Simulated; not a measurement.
**Simulated STM of Au(110)-(1x2)-Cu surface alloy**

Wanted: filled- and empty-state images of Au(110)-(1x2)-Cu surface alloy.

Program: an electronic-structure code. Level of theory: plane-wave DFT, LDA, built-in PAW, in the first sound run; inputs show where later runs differ. Results are calculated unless marked as measured.

## Step 1: Starting point

The cell holds 10 atoms: 9 Au and 1 Cu. Cell: a = 8.160 Å, b = 2.885 Å, c = 23.070 Å, α = 90.0°, β = 90.0°, γ = 90.0°. Vacuum lies along c.

## Step 2: Relaxing the slab

The structure is relaxed first, because levels and dipoles at a surface follow the positions of the outer atoms.

File input.yaml:

```yaml
crystal:
  lattice:
    - [8.16, 0.0, 0.0]
    - [0.0, 2.8849956672, 0.0]
    - [0.0, 0.0, 23.0699913345]
  atoms:
    - { symbol: Au, position: [0.0, 0.0, 0.3684440049] }
    - { symbol: Au, position: [0.5, 0.0, 0.3684440049] }
    - { symbol: Au, position: [0.25, 0.5, 0.4309710259] }
    - { symbol: Au, position: [0.75, 0.5, 0.4309710259] }
    - { symbol: Au, position: [0.0, 0.0, 0.493498047] }
    - { symbol: Au, position: [0.5, 0.0, 0.493498047] }
    - { symbol: Au, position: [0.25, 0.5, 0.556025068] }
    - { symbol: Au, position: [0.75, 0.5, 0.556025068] }
    - { symbol: Au, position: [0.0, 0.0, 0.6185520891] }
    - { symbol: Cu, position: [0.5, 0.0, 0.6315559951] }
kpoints:
  mp_grid: { grid: [4, 10, 1] }
hamiltonian:
  xc: lda
scf:
  occupations: { method: fermi_dirac, width: 0.1 }
  convergence: { dr2_threshold: 1.0e-08 }
efield:
  axis: 3
  dipole_correction: true
  ramp_position: 0.97
  ramp_width: 0.06
relax:
  f_tol: 0.015
  max_steps: 90
  constraints: [{ sites: [0, 1, 2, 3] }]
output:
  write_potential: true
  write_density: true
  volumetric_format: npy
```

Command:

```bash
> dft run input.yaml --threads 4 --pin off --max-ram 6144MiB --backend cpu --events-out ev --progress --plain --runs-dir out
```

Numbers of over 12 decimals in the logs are rounded to 6 here.

The log of the run:

```text
Engine: dft, aarch64-unknown-linux-gnu
Pseudopotentials: kind: paw
Pseudopotential: Au, paw, valence charge 19, recommended cutoff 420 eV (normal), Au.paw
Pseudopotential: Cu, paw, valence charge 19, recommended cutoff 420 eV (normal), Cu.paw
Functional definition: SPW92
  exchange = slater_x
  correlation = pw_c
Crystal: 10 atoms, lattice volume = 543.104 Å³
Basis set: ecut = 420 eV, 10599 PW (Γ)
Bands: 114, of which v1, the nominal top of the filled ones, is band 95 counted from 1 (94 counted from 0)
Symmetry: 4 space group operations
Space group: Pmm2 (ITA 25), of the structure as read, at distance tolerance 8.2e-5 Å
k-points: 18 of 40
Non-local potential: Au, projectors of the file, l = 0: 3, l = 1: 2, l = 2: 2, l = 3: 1
Non-local potential: Cu, projectors of the file, l = 0: 3, l = 1: 2, l = 2: 3, l = 3: 1
PAW form: soft (Blöchl's): semilocal exchange-correlation on the pseudo side does not see the compensation charge
PAW frozen core: Au, regenerated for the run's functional, and the local potential with it (the file was generated under x = pbe(κ = 0.804, μ = 0.219515), c = pbe(β = 0.066725))
PAW frozen core: Cu, regenerated for the run's functional, and the local potential with it (the file was generated under x = pbe(κ = 0.804, μ = 0.219515), c = pbe(β = 0.066725))
PAW one-centre angular grid: Au, 590 points (default); XC on 64 Gauss nodes
PAW one-centre angular grid: Cu, 590 points (default); XC on 64 Gauss nodes
Initial density: superposition of atomic densities (neutral atoms: chi_scale 0, normalization atom), corrected by the library's trained network
Initial wavefunctions: pseudopotential atomic-orbital guess
Functional: x = slater, c = lda
SCF iter   1: F=—  HF=-122334.679721 eV  |F-HF|=—  |Δ(HF+E_count)|=         —  Δρ=5.95e-3  dr2=2.97e-1  ethr=1.77e-3  p=0.032 e·Å  D=1.08e-2 V/Å  ΔV_dip=-0.25 eV  dr2_dipole=2.79e-3  V_vac-E_F(+/−)=4.75/5.00 eV  ⟨swp⟩=7.3  Hψ=8612  notcnv=0  defer=76
efield: sawtooth ramp at fractional position 0.9700 (set: `efield.ramp_position`, or a place that a band, a saddle search or an elastic batch's reference lends), width 0.0600; the density the first Hamiltonian is built on has a dipole p = 0.032 e·Å; the dipole correction subtracts the counter field D = 1.08e-2 V/Å, which shifts the + side's vacuum level by -0.25 eV against the − side's; the planar-averaged density in the ramp window peaks in size at 1.0e-5 e/Å³
preconditioner: auto → LDOS  [metal: Δε(μ)=0.124 eV  Ē_g=8.072 eV  σ=0.100 eV  W_gap=0.28  n_scr=82 (ndim 8)  ℏωp=16.7 eV  f_vac=0.619  D(μ)=2.71/eV (n_scr^D=16)  β→1.0]
SCF iter   2: F=—  HF=-122334.770747 eV  |F-HF|=—  |Δ(HF+E_count)|=   9.10e-2  Δρ=1.11e-2  dr2=5.36e-1  ethr=1.56e-4  p=0.056 e·Å  D=1.87e-2 V/Å  ΔV_dip=-0.43 eV  dr2_dipole=3.21e-3  V_vac-E_F(+/−)=5.17/5.60 eV  ⟨swp⟩=2.7  Hψ=4370  notcnv=0  defer=142
SCF iter   3: F=—  HF=-122334.698017 eV  |F-HF|=—  |Δ(HF+E_count)|=   7.27e-2  Δρ=9.68e-3  dr2=3.54e-1  ethr=1.56e-4  p=0.057 e·Å  D=1.91e-2 V/Å  ΔV_dip=-0.44 eV  dr2_dipole=4.57e-3  V_vac-E_F(+/−)=4.92/5.36 eV  ⟨swp⟩=3.0  Hψ=3881  notcnv=0  defer=142
SCF iter   4: F=—  HF=-122334.649717 eV  |F-HF|=—  |Δ(HF+E_count)|=   4.83e-2  Δρ=2.05e-3  dr2=1.57e-2  ethr=1.56e-4  p=0.052 e·Å  D=1.72e-2 V/Å  ΔV_dip=-0.40 eV  dr2_dipole=2.69e-4  V_vac-E_F(+/−)=4.95/5.34 eV  ⟨swp⟩=2.0  Hψ=3182  notcnv=0  defer=119
SCF iter   5: F=—  HF=-122334.646346 eV  |F-HF|=—  |Δ(HF+E_count)|=   3.37e-3  Δρ=4.10e-4  dr2=5.93e-4  ethr=8.25e-6  p=0.053 e·Å  D=1.76e-2 V/Å  ΔV_dip=-0.40 eV  dr2_dipole=4.66e-6  V_vac-E_F(+/−)=4.96/5.36 eV  ⟨swp⟩=2.1  Hψ=3489  notcnv=0  defer=119
SCF iter   6: F=—  HF=-122334.646233 eV  |F-HF|=—  |Δ(HF+E_count)|=   1.13e-4  Δρ=4.51e-5  dr2=9.85e-6  ethr=3.12e-7  p=0.052 e·Å  D=1.74e-2 V/Å  ΔV_dip=-0.40 eV  dr2_dipole=9.15e-7  V_vac-E_F(+/−)=4.96/5.36 eV  ⟨swp⟩=2.7  Hψ=3696  notcnv=0  defer=119
SCF iter   7: F=—  HF=-122334.645935 eV  |F-HF|=—  |Δ(HF+E_count)|=   2.98e-4  Δρ=1.05e-5  dr2=6.00e-7  ethr=5.19e-9  p=0.053 e·Å  D=1.75e-2 V/Å  ΔV_dip=-0.40 eV  dr2_dipole=4.87e-8  V_vac-E_F(+/−)=4.96/5.36 eV  ⟨swp⟩=2.2  Hψ=3527  notcnv=0  defer=121
SCF iter   8: F=—  HF=-122334.645936 eV  |F-HF|=—  |Δ(HF+E_count)|=   9.80e-7  Δρ=6.35e-6  dr2=1.82e-7  ethr=3.16e-10  p=0.053 e·Å  D=1.75e-2 V/Å  ΔV_dip=-0.40 eV  dr2_dipole=2.16e-10  V_vac-E_F(+/−)=4.96/5.36 eV  ⟨swp⟩=2.0  Hψ=3310  notcnv=0  defer=121
SCF iter   9: F=—  HF=-122334.645936 eV  |F-HF|=—  |Δ(HF+E_count)|=   1.13e-7  Δρ=1.58e-6  dr2=2.29e-8  ethr=9.60e-11  p=0.053 e·Å  D=1.75e-2 V/Å  ΔV_dip=-0.40 eV  dr2_dipole=2.87e-9  V_vac-E_F(+/−)=4.96/5.36 eV  ⟨swp⟩=2.0  Hψ=2844  notcnv=0  defer=121
SCF iter  10: F=-122334.645936 eV  HF=-122334.645936 eV  |F-HF|=2.95e-9  |Δ(HF+E_count)|=   2.58e-9  Δρ=3.72e-7  dr2=8.88e-10  ethr=5.26e-12  p=0.053 e·Å  D=1.75e-2 V/Å  ΔV_dip=-0.40 eV  dr2_dipole=7.48e-12  V_vac-E_F(+/−)=4.96/5.36 eV  ⟨swp⟩=9.9  Hψ=13623  notcnv=0
SCF 1 converged in 10 iterations: F = -122334.645936 eV  dr2 = 8.88e-10
  greatest PAW one-centre occupation: 1.003 electrons in one spin orbital (limit 2), on the Au atom at site 7 (counted from 0), in its partial waves of l = 0
relax step   1: F+E_penalty+E_count = -122334.64593583 eV  Δ(F+E_penalty+E_count) = +0.000e0 eV  max|allowed force component| = 1.674e0 eV/Å  Δτ_max = 0.0000 Å  (10 SCF iters, accepted)
Initial density: handed on by an earlier stage of this run
Initial wavefunctions: those handed on with the density
iter 1 solved again at ethr=1.51e-4 eV; its pass at ethr=3.10e-3 eV (dr2=2.87e-1 eV) is discarded
SCF iter   1: F=—  HF=-122335.212372 eV  |F-HF|=—  |Δ(HF+E_count)|=         —  Δρ=8.10e-3  dr2=2.63e-1  ethr=1.51e-4  p=0.053 e·Å  D=1.75e-2 V/Å  ΔV_dip=-0.40 eV  dr2_dipole=1.54e-2  V_vac-E_F(+/−)=4.95/5.35 eV  ⟨swp⟩=1.8  Hψ=7318  notcnv=0  defer=128
efield: sawtooth ramp at fractional position 0.9700 (set: `efield.ramp_position`, or a place that a band, a saddle search or an elastic batch's reference lends), width 0.0600; the density the first Hamiltonian is built on has a dipole p = 0.053 e·Å; the dipole correction subtracts the counter field D = 1.75e-2 V/Å, which shifts the + side's vacuum level by -0.40 eV against the − side's; the planar-averaged density in the ramp window peaks in size at 1.4e-5 e/Å³
preconditioner: auto → LDOS  [metal: Δε(μ)=0.051 eV  Ē_g=8.254 eV  σ=0.100 eV  W_gap=0.13  n_scr=82 (ndim 8)  ℏωp=16.7 eV  f_vac=0.624  D(μ)=3.34/eV (n_scr^D=16)  β→1.0]
[...]
SCF iter   9: F=—  HF=-122335.548595 eV  |F-HF|=—  |Δ(HF+E_count)|=   2.36e-7  Δρ=1.93e-6  dr2=3.57e-8  ethr=2.86e-10  p=0.049 e·Å  D=1.65e-2 V/Å  ΔV_dip=-0.38 eV  dr2_dipole=8.34e-10  V_vac-E_F(+/−)=5.02/5.40 eV  ⟨swp⟩=2.0  Hψ=2925  notcnv=0  defer=140
SCF iter  10: F=-122335.548596 eV  HF=-122335.548596 eV  |F-HF|=7.16e-8  |Δ(HF+E_count)|=   2.67e-7  Δρ=6.82e-7  dr2=2.63e-9  ethr=5.26e-12  p=0.049 e·Å  D=1.65e-2 V/Å  ΔV_dip=-0.38 eV  dr2_dipole=5.59e-11  V_vac-E_F(+/−)=5.02/5.40 eV  ⟨swp⟩=10.3  Hψ=14403  notcnv=0
SCF 3 converged in 10 iterations: F = -122335.548596 eV  dr2 = 2.63e-9
relax step   3: F+E_penalty+E_count = -122335.54859571 eV  Δ(F+E_penalty+E_count) = -3.789e-1 eV  max|allowed force component| = 1.188e0 eV/Å  Δτ_max = 0.1938 Å  (10 SCF iters, accepted)
[...]
relax step   4: F+E_penalty+E_count = -122335.75814292 eV  Δ(F+E_penalty+E_count) = -2.095e-1 eV  max|allowed force component| = 4.447e-1 eV/Å  Δτ_max = 0.1949 Å  (10 SCF iters, accepted)
[...]
relax step   5: F+E_penalty+E_count = -122335.81362103 eV  Δ(F+E_penalty+E_count) = -5.548e-2 eV  max|allowed force component| = 1.789e-1 eV/Å  Δτ_max = 0.2000 Å  (10 SCF iters, accepted)
[...]
relax step   6: F+E_penalty+E_count = -122335.82434214 eV  Δ(F+E_penalty+E_count) = -1.072e-2 eV  max|allowed force component| = 3.887e-2 eV/Å  Δτ_max = 0.0588 Å  (9 SCF iters, accepted)
SCF iter   1: F=—  HF=-122335.824850 eV  |F-HF|=—  |Δ(HF+E_count)|=         —  Δρ=2.10e-4  dr2=1.68e-4  ethr=8.36e-7  p=0.026 e·Å  D=8.71e-3 V/Å  ΔV_dip=-0.20 eV  dr2_dipole=4.21e-6  V_vac-E_F(+/−)=5.15/5.35 eV  ⟨swp⟩=3.0  Hψ=5487  notcnv=0  defer=140
efield: sawtooth ramp at fractional position 0.9700 (set: `efield.ramp_position`, or a place that a band, a saddle search or an elastic batch's reference lends), width 0.0600; the density the first Hamiltonian is built on has a dipole p = 0.026 e·Å; the dipole correction subtracts the counter field D = 8.71e-3 V/Å, which shifts the + side's vacuum level by -0.20 eV against the − side's; the planar-averaged density in the ramp window peaks in size at 6.3e-6 e/Å³
preconditioner: auto → LDOS  [metal: Δε(μ)=0.002 eV  Ē_g=8.544 eV  σ=0.100 eV  W_gap=0.00  n_scr=82 (ndim 8)  ℏωp=16.7 eV  f_vac=0.637  D(μ)=3.92/eV (n_scr^D=22)  β→1.0]
SCF iter   2: F=—  HF=-122335.824825 eV  |F-HF|=—  |Δ(HF+E_count)|=   2.44e-5  Δρ=1.65e-4  dr2=1.61e-4  ethr=8.83e-8  p=0.026 e·Å  D=8.78e-3 V/Å  ΔV_dip=-0.20 eV  dr2_dipole=2.32e-10  V_vac-E_F(+/−)=5.15/5.35 eV  ⟨swp⟩=2.1  Hψ=3964  notcnv=0  defer=142
SCF iter   3: F=—  HF=-122335.824805 eV  |F-HF|=—  |Δ(HF+E_count)|=   2.05e-5  Δρ=1.10e-4  dr2=4.22e-5  ethr=8.48e-8  p=0.026 e·Å  D=8.80e-3 V/Å  ΔV_dip=-0.20 eV  dr2_dipole=2.20e-8  V_vac-E_F(+/−)=5.15/5.35 eV  ⟨swp⟩=2.0  Hψ=3625  notcnv=0  defer=142
SCF iter   4: F=—  HF=-122335.824798 eV  |F-HF|=—  |Δ(HF+E_count)|=   7.08e-6  Δρ=1.29e-5  dr2=1.05e-6  ethr=2.22e-8  p=0.026 e·Å  D=8.83e-3 V/Å  ΔV_dip=-0.20 eV  dr2_dipole=2.70e-9  V_vac-E_F(+/−)=5.15/5.35 eV  ⟨swp⟩=2.0  Hψ=3632  notcnv=0  defer=142
SCF iter   5: F=—  HF=-122335.824512 eV  |F-HF|=—  |Δ(HF+E_count)|=   2.85e-4  Δρ=6.40e-6  dr2=1.58e-7  ethr=5.52e-10  p=0.026 e·Å  D=8.82e-3 V/Å  ΔV_dip=-0.20 eV  dr2_dipole=2.24e-9  V_vac-E_F(+/−)=5.15/5.35 eV  ⟨swp⟩=2.9  Hψ=3796  notcnv=0  defer=142
SCF iter   6: F=-122335.824513 eV  HF=-122335.824513 eV  |F-HF|=1.05e-7  |Δ(HF+E_count)|=   2.30e-7  Δρ=8.90e-7  dr2=4.34e-9  ethr=5.26e-12  p=0.026 e·Å  D=8.82e-3 V/Å  ΔV_dip=-0.20 eV  dr2_dipole=2.27e-10  V_vac-E_F(+/−)=5.15/5.35 eV  ⟨swp⟩=9.1  Hψ=15608  notcnv=0
SCF 7 converged in 6 iterations: F = -122335.824513 eV  dr2 = 4.34e-9
relax step   7: F+E_penalty+E_count = -122335.82451273 eV  Δ(F+E_penalty+E_count) = -1.706e-4 eV  max|allowed force component| = 5.469e-3 eV/Å  Δτ_max = 0.0044 Å  (6 SCF iters, accepted)
NSCF: frozen V_eff on 18 k-points
the band table was solved once a step of the walk had ended and its energy, with any forces and stress, was formed, with the checks that follow a solve (11468 applications of the Hamiltonian). They found nothing against the state; the energy, forces and stress were not computed again (output.eigenvalues in the input reference)
WARN: The output density's exchange-correlation potential varies sharply where the density is thin. Do not read a vacuum level from v_tot or v_xc, or from such a field of the output density. On a cell that repeats whose density bears no net charge and no dipole along the vacuum's axis use v_es (v_loc + v_h of the components); under efield.dipole_correction with no amplitude use v_es + v_field, which holds any externa [...]
SCF converged after 6 iterations
Free energy (F): -122335.824513 eV
Harris-Foulkes:  -122335.824513 eV  (|F-HF|=1.05e-7)
Internal energy: -122335.700941 eV  (E = F + TS)
E sigma→0 (E₀):  -122335.762727 eV
Entropy (-TS):   -0.123571 eV (-12.357 meV/atom)
Fermi energy:    2.391909 eV
Dipole field:    D = 0.008836 V/Å  (p = 0.026520 e·Å, saw-weighted, corrected)
Work function:   Φ+ = 5.1464 eV   Φ− = 5.3502 eV
Levels:          The Fermi level and band energies are counted from a zero that moves with the ramp; work functions are not
--- Per-component energies (eV) ---
  E_band       = -5548.944305
  E_kinetic    = 5742.372331
  E_local      = -283587.947921  (includes V_loc(G=0)·N_el)
  E_nonlocal   = 1135.286242
  E_hartree    = 138756.262669
  E_xc         = -2121.187885
  E_vxc        = -2579.772348  (∫ρ·V_xc dr)
  E_paw        = -86412.554321  (= ΣΔE_a)
  E_vpaw       = -3771.782260  (= ΣTr[D̂ρ^β])
  E_aug_tail   = 0.012049  (compensation charges beyond the density's cutoff)
  E_efield     = 0.000117  (sawtooth field / dipole correction)
  E_vefield    = 0.371041  (∫n·V_field dr)
  E_ewald      = 104146.901658
  E_core_change = 5.154119  (= ΣΔE_core)
  E_smearing   = -0.123571  (= −TS)
  E_closure    = 0.000000  (closes the sum)
  Σ components = -122335.824513   (vs F -122335.824513, Δ=0.00e0)
--- Forces (eV/Å), atoms counted from 1 ---
  atom   1  Au    -0.00000000     0.00000000     0.54099876
  atom   2  Au     0.00000000    -0.00000000     0.54192462
  atom   3  Au    -0.00879191     0.00000000    -0.54078769
  atom   4  Au     0.00879191     0.00000000    -0.54078769
  atom   5  Au    -0.00000000     0.00000000     0.00004910
  atom   6  Au     0.00000000    -0.00000000    -0.00404101
  atom   7  Au    -0.00546875    -0.00000000     0.00109619
  atom   8  Au     0.00546875     0.00000000     0.00109619
  atom   9  Au     0.00000000    -0.00000000    -0.00469653
  atom  10  Cu     0.00000000    -0.00000000     0.00462863
  max |Σ_I F_I| component: 5.19e-4 eV/Å
--- Band table (eV; the first three rows and the last of 18) ---
  k-point 0: bands = [... 91 lower, 0.7498, 0.7976, 0.8183, 1.0224, 1.1691, 1.3838, 2.6690, 3.1033, ... 15 higher]
  k-point 1: bands = [... 91 lower, 0.8144, 0.8246, 1.0638, 1.1282, 1.4872, 1.5951, 3.3110, 3.3847, ... 15 higher]
  k-point 2: bands = [... 91 lower, 0.8855, 1.0170, 1.0681, 1.6718, 1.8909, 2.3448, 3.7689, 4.1259, ... 15 higher]
  k-point 17: bands = [... 91 lower, 2.4899, 2.5278, 2.6360, 3.8115, 3.9181, 4.0035, 4.0455, 5.8293, ... 15 higher]
--- Relaxed structure (7 steps of the walk, 7 accepted, 0 SCFs on fresh bases) ---
  F+E_penalty+E_count = -122335.82451273 eV   max|allowed force component| = 5.469e-3 eV/Å
  atoms:
    - { symbol: Au, position: [0.0, 0.0, 0.3684440049] }
    - { symbol: Au, position: [0.5, 0.0, 0.3684440049] }
    - { symbol: Au, position: [0.25, 0.500000, 0.4309710259] }
    - { symbol: Au, position: [0.750000, 0.500000, 0.4309710259] }
    - { symbol: Au, position: [0, 0, 0.489458] }
    - { symbol: Au, position: [0.5, 0, 0.489863] }
    - { symbol: Au, position: [0.259900, 0.500000, 0.560565] }
    - { symbol: Au, position: [0.740100, 0.500000, 0.560565] }
    - { symbol: Au, position: [0, 0, 0.606903] }
    - { symbol: Cu, position: [0.5, 0, 0.598075] }
```

Wall time 5.9 min (4 threads of Arm Neoverse N1, shared host); peak memory 1.9 GiB.

Relaxation path:

```
step  energy less that of the first step (eV)  largest force component (eV/Å)
   1                                   0.0000                          1.6739
   2                                  -0.5238                          1.6189
   3                                  -0.9027                          1.1875
   4                                  -1.1122                          0.4447
   5                                  -1.1677                          0.1789
   6                                  -1.1784                          0.0389
   7                                  -1.1786                          0.0055
```

The run keeps the 4 symmetry operations that it works with, so distortions that break them were not tested.

The atoms that moved most (Å):

| atom | dx | dy | dz | length |
| --- | --- | --- | --- | --- |
| Cu10 | 0.000 | 0.000 | -0.772 | 0.772 |
| Au9 | 0.000 | 0.000 | -0.269 | 0.269 |
| Au7 | 0.081 | 0.000 | 0.105 | 0.132 |
| Au8 | -0.081 | 0.000 | 0.105 | 0.132 |
| Au5 | 0.000 | 0.000 | -0.093 | 0.093 |
| Au6 | 0.000 | 0.000 | -0.084 | 0.084 |

Numbers from this step:

| Property | Result |
| --- | --- |
| energy at zero smearing | -122335.7627 eV |
| work function, upper face | 5.146 eV |
| work function, lower face | 5.350 eV |
| dipole along the normal | 0.02652 e·Å |
| step between the vacuum levels | -0.2038 eV |

The relaxation took 7 steps and lowered the energy by 1.2 eV; the largest force on the free atoms ends at 0.0055 eV/Å.

The work function of the upper face is 5.15 eV.

[end of part 1 of 3]

[Logs are printed without paths, hosts, clocks, repeated set-up lines and the standing remarks that a program may print on its own settings, such as how far it seeks lower states.]

[Hosts, paths, dates, database ids (printed as entryN), source tags and the programs' standing remarks are cut or masked in the printed files.]
